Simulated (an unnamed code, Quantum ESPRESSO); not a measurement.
# W chain with one Au atom in line: ballistic transmission, part 3 of 4

Wanted: the transmission near the Fermi level and the conductance of this junction: W chain with one Au atom in line.

Quantum ESPRESSO 7.5; plane-wave DFT, PBE, JTH PAW pseudopotentials; cross-check by the unnamed code with PAW datasets.

So far. Step 3 (Transmission with pwcond.x): The run is unpolarised; a magnetic state was not tried, may lie lower and would change T. Step 3 (Transmission with pwcond.x): At no point does T exceed the number of channels. That doesn't clear the run: at some energies its lead has fewer channels than the second code's.

**4. Transmission with pwcond.x, with ewind = 6.0 and epsproj = 1e-07**

Level of this step: transmission by pwcond, lead and junction from one cell; plane-wave DFT, PBE, JTH PAW pseudopotentials (Quantum ESPRESSO).

A sensitivity test on the input.

Input file cond.w.in:

```
&inputcond
  outdir = './out'
  prefixt = 'scf'
  tran_file = 'cond.w.dat'
  bdl = 0.6000000000
  bds = 4.5423466667
  ikind = 1
  ewind = 6.0
  epsproj = 1e-07
  nz1 = 7
  energy0 = 2.0
  denergy = -0.1
/
1
  0.00000000 0.00000000 1.00000000
41
```

Started as:

```sh
$ OMP_NUM_THREADS=1 mpirun -n 4 pwcond.x -in cond.w.in > cond.w.out
```

The program printed:

```text
[banner, memory and clock lines left out]
Program PWCOND v.7.5 starts
[citation notice left out]

[...]
./out/scf.save/
     file W.GGA_PBE-JTH.UPF: wavefunction(s)  5S 6S 5P 6P 5D 0D renormalized
     file Au.GGA_PBE-JTH.UPF: wavefunction(s)  6S 0S 6P 0P 5D 0D renormalized

[...]
negative rho (up, down):  2.511E-08 0.000E+00
     Reading collected, re-writing distributed wavefunctions

===== INPUT FILE containing all the regions =====

     GEOMETRY:

     lattice parameter (alat)  =      14.1729  a.u.
     the volume                =   12931.8503 (a.u.)^3
     the cross section         =     200.8724 (a.u.)^2
     l of the unit cell        =       4.5423 (alat)
     number of atoms/cell      =           15
     number of atomic types    =            2

     crystal axes: (cart. coord. in units of alat)
               a(1) = (  1.0000  0.0000  0.0000 )
               a(2) = (  0.0000  1.0000  0.0000 )
               a(3) = (  0.0000  0.0000  4.5423 )

   Cartesian axes

     site n.     atom                  positions (alat units)
          1        W      tau(  1)=(  0.5000  0.5000  4.5423  )
          2        W      tau(  2)=(  0.5000  0.5000  0.3000  )
          3        W      tau(  3)=(  0.5000  0.5000  0.6000  )
          4        W      tau(  4)=(  0.5000  0.5000  0.9000  )
          5        W      tau(  5)=(  0.5000  0.5000  1.2000  )
          6        W      tau(  6)=(  0.5000  0.5000  1.5000  )
          7        W      tau(  7)=(  0.5000  0.5000  1.8000  )
          8        Au     tau(  8)=(  0.5000  0.5000  2.1212  )
          9        W      tau(  9)=(  0.5000  0.5000  2.4423  )
         10        W      tau( 10)=(  0.5000  0.5000  2.7423  )
         11        W      tau( 11)=(  0.5000  0.5000  3.0423  )
         12        W      tau( 12)=(  0.5000  0.5000  3.3423  )
         13        W      tau( 13)=(  0.5000  0.5000  3.6423  )
         14        W      tau( 14)=(  0.5000  0.5000  3.9423  )
         15        W      tau( 15)=(  0.5000  0.5000  4.2423  )

     nr1s                      =           64
     nr2s                      =           64
     nr3s                      =          288
     nr1sx                     =           64
     nr2sx                     =           64
     nr3sx                     =          288
     nr1                       =           90
     nr2                       =           90
     nr3                       =          400
     nr1x                      =           90
     nr2x                      =           90
     nr3x                      =          400

 _______________________________
  Radii of nonlocal spheres:

     type       ibeta     ang. mom.          radius (alat units)
       W          1         0                    0.1707
       W          2         0                    0.1707
       W          3         1                    0.1707
       W          4         1                    0.1707
       W          5         2                    0.1707
       W          6         2                    0.1707
       Au         1         0                    0.1789
       Au         2         0                    0.1789
       Au         3         1                    0.1789
       Au         4         1                    0.1789
       Au         5         2                    0.1789
       Au         6         2                    0.1789
----- General information -----

--- T calc. with identical leads (ikind=1) ---

     nrx                       =           64
     nry                       =           64
     nz1                       =            7

     energy0               =         2.0E+00
     denergy               =        -1.0E-01
     nenergy               =         41
     ecut2d                =         4.5E+01
     ewind                 =         6.0E+00
     epsproj               =         1.0E-07

     number of k_|| points=    1
                       cryst. coord.
        k(    1) = (   0.0000000   0.0000000), wk =   1.0000000
----- Information about left/right lead -----

     nocros                   =           18
     noins                    =           18
     norb                     =           54
     norbf                    =          252
     nrz                      =           38

      iorb      type   ibeta   ang. mom.   m       position (alat)
        1        1       1        0        1   taunew(   1)=(  0.5000  0.5000  0.0000)
        2        1       2        0        1   taunew(   2)=(  0.5000  0.5000  0.0000)
[...]
54        1       6        2        5   taunew(  54)=(  0.5000  0.5000  0.6000)
    k slab    z(k)  z(k+1)     crossing(iorb=1,norb)
    1   0.0000 0.0158 0.0158   111111111111111111000000000000000000000000000000000000
    2   0.0158 0.0316 0.0158   111111111111111111000000000000000000000000000000000000
[...]
38   0.5842 0.6000 0.0158   000000000000000000000000000000000000111111111111111111
----- Information about scattering region -----

     noins                    =          216
     norb                     =          252
     norbf                    =          252
     nrz                      =          250

      iorb      type   ibeta   ang. mom.   m       position (alat)
        1        1       1        0        1   taunew(   1)=(  0.5000  0.5000 -0.0000)
        2        1       2        0        1   taunew(   2)=(  0.5000  0.5000 -0.0000)
[...]
252        1       6        2        5   taunew( 252)=(  0.5000  0.5000  3.9423)
 ngper, shell number =          717          88
 ngper, n2d =          717         506
---  E-Ef =    2.0000000  k =    0.0000000   0.0000000
---  ie =          1  ik =          1
 Nchannels of the left tip =            4
 Right moving states:
   k1(2pi/a)   k2(2pi/a)   E-Ef (eV)
  -0.0906678   0.0000837   2.0000000
  -0.0906678   0.0000837   2.0000000
  -0.1258561  -0.0000292   2.0000000
  -0.4598392   0.0000266   2.0000000
 Left moving states:
   k1(2pi/a)   k2(2pi/a)   E-Ef (eV)
   0.0906678   0.0000837   2.0000000
   0.0906678   0.0000837   2.0000000
   0.1258561  -0.0000292   2.0000000
   0.4598392   0.0000266   2.0000000

 to transmit
 Band j to band i transmissions and reflections:
    j         i     |T_ij|^2    |R_ij|^2

    1 -->     1     0.87736     0.12003
    1 -->     2     0.00000     0.00260
    1 -->     3     0.00000     0.00000
    1 -->     4     0.00000     0.00000
   Total T_j, R_j =    0.87736  0.12264

    2 -->     1     0.00000     0.00260
    2 -->     2     0.87736     0.12003
    2 -->     3     0.00000     0.00000
    2 -->     4     0.00000     0.00000
   Total T_j, R_j =    0.87736  0.12264

[...]
k1(2pi/a)   k2(2pi/a)   E-Ef (eV)
   0.0974349  -0.0000016   1.8000000
   0.0998013  -0.0000009   1.8000000
   0.1560305  -0.0000292   1.8000000
   0.1833157   0.0000606   1.8000000
   0.1833157   0.0000606   1.8000000
   0.4699216   0.0000259   1.8000000

 to transmit
 Band j to band i transmissions and reflections:
    j         i     |T_ij|^2    |R_ij|^2

    1 -->     1     0.00053     0.99947
    1 -->     2     0.00000     0.00000
    1 -->     3     0.00000     0.00000
    1 -->     4     0.00000     0.00000
    1 -->     5     0.00000     0.00000
    1 -->     6     0.00000     0.00000
   Total T_j, R_j =    0.00053  0.99947

    2 -->     1     0.00000     0.00000
    2 -->     2     0.00066     0.99934
    2 -->     3     0.00000     0.00000
    2 -->     4     0.00000     0.00000
    2 -->     5     0.00000     0.00000
    2 -->     6     0.00000     0.00000
   Total T_j, R_j =    0.00066  0.99934

    3 -->     1     0.00000     0.00000
    3 -->     2     0.00000     0.00000
    3 -->     3     0.10203     0.59320
    3 -->     4     0.00000     0.00000
    3 -->     5     0.00000     0.00000
    3 -->     6     0.10831     0.19645
   Total T_j, R_j =    0.21035  0.78965

    4 -->     1     0.00000     0.00000
    4 -->     2     0.00000     0.00000
    4 -->     3     0.00000     0.00000
    4 -->     4     0.70201     0.00001
    4 -->     5     0.00000     0.29798
    4 -->     6     0.00000     0.00000
   Total T_j, R_j =    0.70201  0.29799

    5 -->     1     0.00000     0.00000
    5 -->     2     0.00000     0.00000
    5 -->     3     0.00000     0.00000
    5 -->     4     0.00000     0.29798
    5 -->     5     0.70201     0.00001
    5 -->     6     0.00000     0.00000
   Total T_j, R_j =    0.70201  0.29799

    6 -->     1     0.00000     0.00000
    6 -->     2     0.00000     0.00000
    6 -->     3     0.10788     0.19645
    6 -->     4     0.00000     0.00000
    6 -->     5     0.00000     0.00000
    6 -->     6     0.68304     0.01263
   Total T_j, R_j =    0.79092  0.20908

E-Ef(ev), T(x2 spins) =    1.8000000   4.8129514
[... further energies and points left out ...]
---  E-Ef =   -1.8000000  k =    0.0000000   0.0000000
---  ie =         39  ik =          1
 Nchannels of the left tip =            4
 Right moving states:
   k1(2pi/a)   k2(2pi/a)   E-Ef (eV)
   0.2508800   0.0000204  -1.8000000
   0.3756444   0.0000237  -1.8000000
   0.3756444   0.0000237  -1.8000000
   0.3820321  -0.0000360  -1.8000000
 Left moving states:
   k1(2pi/a)   k2(2pi/a)   E-Ef (eV)
  -0.2508800   0.0000204  -1.8000000
  -0.3756444   0.0000237  -1.8000000
  -0.3756444   0.0000237  -1.8000000
  -0.3820321  -0.0000360  -1.8000000

 to transmit
 Band j to band i transmissions and reflections:
    j         i     |T_ij|^2    |R_ij|^2

    1 -->     1     0.06573     0.89396
    1 -->     2     0.00000     0.00000
    1 -->     3     0.00000     0.00000
    1 -->     4     0.02053     0.01978
   Total T_j, R_j =    0.08626  0.91374

    2 -->     1     0.00000     0.00000
    2 -->     2     0.21966     0.78033
    2 -->     3     0.00000     0.00001
    2 -->     4     0.00000     0.00000
   Total T_j, R_j =    0.21966  0.78034

    3 -->     1     0.00000     0.00000
    3 -->     2     0.00000     0.00001
    3 -->     3     0.21966     0.78033
    3 -->     4     0.00000     0.00000
   Total T_j, R_j =    0.21966  0.78034

    4 -->     1     0.02064     0.01978
    4 -->     2     0.00000     0.00000
    4 -->     3     0.00000     0.00000
    4 -->     4     0.91001     0.04957
   Total T_j, R_j =    0.93065  0.06935

E-Ef(ev), T(x2 spins) =   -1.8000000   2.9124801
---  E-Ef =   -1.9000000  k =    0.0000000   0.0000000
---  ie =         40  ik =          1
 Nchannels of the left tip =            4
 Right moving states:
   k1(2pi/a)   k2(2pi/a)   E-Ef (eV)
   0.2254572   0.0000172  -1.9000000
   0.3633671   0.0000235  -1.9000000
   0.3633671   0.0000235  -1.9000000
   0.3729544  -0.0000332  -1.9000000
 Left moving states:
   k1(2pi/a)   k2(2pi/a)   E-Ef (eV)
  -0.2254572   0.0000172  -1.9000000
  -0.3633668   0.0000235  -1.9000000
  -0.3633668   0.0000235  -1.9000000
  -0.3729544  -0.0000332  -1.9000000

 to transmit
 Band j to band i transmissions and reflections:
    j         i     |T_ij|^2    |R_ij|^2

    1 -->     1     0.05390     0.91205
    1 -->     2     0.00000     0.00000
    1 -->     3     0.00000     0.00000
    1 -->     4     0.01679     0.01726
   Total T_j, R_j =    0.07069  0.92931

    2 -->     1     0.00000     0.00000
    2 -->     2     0.20263     0.79736
    2 -->     3     0.00000     0.00001
    2 -->     4     0.00000     0.00000
   Total T_j, R_j =    0.20263  0.79737

    3 -->     1     0.00000     0.00000
    3 -->     2     0.00000     0.00001
    3 -->     3     0.20263     0.79736
    3 -->     4     0.00000     0.00000
   Total T_j, R_j =    0.20263  0.79737

    4 -->     1     0.01641     0.01726
    4 -->     2     0.00000     0.00000
    4 -->     3     0.00000     0.00000
    4 -->     4     0.90798     0.05835
   Total T_j, R_j =    0.92439  0.07561

E-Ef(ev), T(x2 spins) =   -1.9000000   2.8006910
---  E-Ef =   -2.0000000  k =    0.0000000   0.0000000
---  ie =         41  ik =          1
 Nchannels of the left tip =            4
 Right moving states:
   k1(2pi/a)   k2(2pi/a)   E-Ef (eV)
   0.1956177   0.0000142  -2.0000000
   0.3507712   0.0000232  -2.0000000
   0.3507712   0.0000232  -2.0000000
   0.3643711  -0.0000306  -2.0000000
 Left moving states:
   k1(2pi/a)   k2(2pi/a)   E-Ef (eV)
  -0.1956177   0.0000142  -2.0000000
  -0.3507712   0.0000232  -2.0000000
  -0.3507712   0.0000232  -2.0000000
  -0.3643711  -0.0000306  -2.0000000

 to transmit
 Band j to band i transmissions and reflections:
    j         i     |T_ij|^2    |R_ij|^2

    1 -->     1     0.04247     0.92780
    1 -->     2     0.00000     0.00000
    1 -->     3     0.00000     0.00000
    1 -->     4     0.01389     0.01583
   Total T_j, R_j =    0.05637  0.94363

    2 -->     1     0.00000     0.00000
    2 -->     2     0.18656     0.81343
    2 -->     3     0.00000     0.00001
    2 -->     4     0.00000     0.00000
   Total T_j, R_j =    0.18656  0.81344

    3 -->     1     0.00000     0.00000
    3 -->     2     0.00000     0.00001
    3 -->     3     0.18656     0.81343
    3 -->     4     0.00000     0.00000
   Total T_j, R_j =    0.18656  0.81344

    4 -->     1     0.01320     0.01583
    4 -->     2     0.00000     0.00000
    4 -->     3     0.00000     0.00000
    4 -->     4     0.90260     0.06838
   Total T_j, R_j =    0.91580  0.08420

E-Ef(ev), T(x2 spins) =   -2.0000000   2.6905884
   T_tot     2.00000      0.54888E+01
   T_tot     1.90000      0.50670E+01
   T_tot     1.80000      0.48130E+01
   T_tot     1.70000      0.46121E+01
   T_tot     1.60000      0.44475E+01
   T_tot     1.50000      0.43142E+01
   T_tot     1.40000      0.42087E+01
   T_tot     1.30000      0.41278E+01
   T_tot     1.20000      0.28647E+01
   T_tot     1.10000      0.38914E+01
   T_tot     1.00000      0.38747E+01
   T_tot     0.90000      0.38450E+01
   T_tot     0.80000      0.38240E+01
   T_tot     0.70000      0.38158E+01
   T_tot     0.60000      0.38219E+01
   T_tot     0.50000      0.38413E+01
   T_tot     0.40000      0.38722E+01
   T_tot     0.30000      0.38975E+01
   T_tot     0.20000      0.39396E+01
   T_tot     0.10000      0.39850E+01
   T_tot    -0.00000      0.40256E+01
   T_tot    -0.10000      0.40350E+01
   T_tot    -0.20000      0.39928E+01
   T_tot    -0.30000      0.38652E+01
   T_tot    -0.40000      0.38217E+01
   T_tot    -0.50000      0.36659E+01
   T_tot    -0.60000      0.31942E+01
   T_tot    -0.70000      0.22458E+01
   T_tot    -0.80000      0.37507E+01
   T_tot    -0.90000      0.38017E+01
   T_tot    -1.00000      0.37265E+01
   T_tot    -1.10000      0.36268E+01
   T_tot    -1.20000      0.35309E+01
   T_tot    -1.30000      0.34347E+01
   T_tot    -1.40000      0.33363E+01
   T_tot    -1.50000      0.32348E+01
   T_tot    -1.60000      0.31302E+01
   T_tot    -1.70000      0.30227E+01
   T_tot    -1.80000      0.29125E+01
   T_tot    -1.90000      0.28007E+01
   T_tot    -2.00000      0.26906E+01

[...]
```

Beside the run it was changed from:

```csv
quantity,this run,unchanged run,difference
"transmission at the Fermi level, one spin",2.013,2.019,-0.0067
"lead channels at the Fermi level, one spin",6,6,0
```

Over all energies T moves by up to 1.2, at -0.7 eV, where the two runs count unlike lead channels; this doesn't say which run is nearer the truth.

The physical values in this table move by up to 0.33 %.

**5. Transmission with pwcond.x, with ikind = 2**

One more run, with a changed input.

Input file cond.bad.in:

```
&inputcond
  outdir = './out'
  prefixt = 'scf'
  tran_file = 'cond.bad.dat'
  bdl = 0.6000000000
  bds = 4.5423466667
  ikind = 2
  ewind = 4.0
  epsproj = 1e-05
  nz1 = 7
  energy0 = 2.0
  denergy = -0.1
/
1
  0.00000000 0.00000000 1.00000000
41
```

Started as:

```sh
$ OMP_NUM_THREADS=1 mpirun -n 4 pwcond.x -in cond.bad.in > cond.bad.out
```

The program printed:

```text
[banner, memory and clock lines left out]
Program PWCOND v.7.5 starts

          URL

     ./out/scf.save/
     file W.GGA_PBE-JTH.UPF: wavefunction(s)  5S 6S 5P 6P 5D 0D renormalized
     file Au.GGA_PBE-JTH.UPF: wavefunction(s)  6S 0S 6P 0P 5D 0D renormalized

     IMPORTANT: XC functional enforced from input :
     Exchange-correlation= PBE
                           (   1   4   3   4   0   0   0)
     Any further DFT definition will be discarded
     Please, verify this is what you really want

     Check: negative core charge=   -0.000003

     negative rho (up, down):  2.511E-08 0.000E+00
     Reading collected, re-writing distributed wavefunctions
[MPI's abort notice left out]

===== INPUT FILE containing all the regions =====

     GEOMETRY:

     lattice parameter (alat)  =      14.1729  a.u.
     the volume                =   12931.8503 (a.u.)^3
     the cross section         =     200.8724 (a.u.)^2
     l of the unit cell        =       4.5423 (alat)
     number of atoms/cell      =           15
     number of atomic types    =            2

     crystal axes: (cart. coord. in units of alat)
               a(1) = (  1.0000  0.0000  0.0000 )
               a(2) = (  0.0000  1.0000  0.0000 )
               a(3) = (  0.0000  0.0000  4.5423 )

   Cartesian axes

     site n.     atom                  positions (alat units)
          1        W      tau(  1)=(  0.5000  0.5000  4.5423  )
          2        W      tau(  2)=(  0.5000  0.5000  0.3000  )
          3        W      tau(  3)=(  0.5000  0.5000  0.6000  )
          4        W      tau(  4)=(  0.5000  0.5000  0.9000  )
          5        W      tau(  5)=(  0.5000  0.5000  1.2000  )
          6        W      tau(  6)=(  0.5000  0.5000  1.5000  )
          7        W      tau(  7)=(  0.5000  0.5000  1.8000  )
          8        Au     tau(  8)=(  0.5000  0.5000  2.1212  )
          9        W      tau(  9)=(  0.5000  0.5000  2.4423  )
         10        W      tau( 10)=(  0.5000  0.5000  2.7423  )
         11        W      tau( 11)=(  0.5000  0.5000  3.0423  )
         12        W      tau( 12)=(  0.5000  0.5000  3.3423  )
         13        W      tau( 13)=(  0.5000  0.5000  3.6423  )
         14        W      tau( 14)=(  0.5000  0.5000  3.9423  )
         15        W      tau( 15)=(  0.5000  0.5000  4.2423  )

     nr1s                      =           64
     nr2s                      =           64
     nr3s                      =          288
     nr1sx                     =           64
     nr2sx                     =           64
     nr3sx                     =          288
     nr1                       =           90
     nr2                       =           90
     nr3                       =          400
     nr1x                      =           90
     nr2x                      =           90
     nr3x                      =          400

 _______________________________
  Radii of nonlocal spheres:

     type       ibeta     ang. mom.          radius (alat units)
       W          1         0                    0.1707
       W          2         0                    0.1707
       W          3         1                    0.1707
       W          4         1                    0.1707
       W          5         2                    0.1707
       W          6         2                    0.1707
       Au         1         0                    0.1789
       Au         2         0                    0.1789
       Au         3         1                    0.1789
       Au         4         1                    0.1789
       Au         5         2                    0.1789
       Au         6         2                    0.1789

 %%%%%%%%%%%%%%%%%%%%%%%%%%%%%%%%%%%%%%%%%%%%%%%%%%%%%%%%%%%%%%%%%%%%%%%%%%%%%%
     Error in routine init_orbitals (1):
     Too big atomic spheres
 %%%%%%%%%%%%%%%%%%%%%%%%%%%%%%%%%%%%%%%%%%%%%%%%%%%%%%%%%%%%%%%%%%%%%%%%%%%%%%

     stopping ...
[the rest left out]
```

The input was rejected at the start.

The program's message: “Error in routine init_orbitals (1): Too big atomic spheres”

The change that led to it: inputcond.ikind = 2.

The message: “init_orbitals (1): Too big atomic spheres”. ikind = 2 asks for a second, right-hand lead, for which no boundary (bdr) or run was given; ikind = 1 fits one lead on both sides.

(Part 3 of 4 ends here.)

[Logs are printed without paths, hosts, clocks, repeated set-up lines and the standing remarks that a program may print on its own settings, such as how far it seeks lower states.]

[Hosts, paths, dates, database ids (printed as entryN), source tags and the programs' standing remarks are cut or masked in the printed files.]

[Maps of the electrostatic potential energy from the unnamed code leave out the sawtooth potential of an applied field or a dipole correction, so their vacuum need not be flat; planar profiles and work functions include it.]
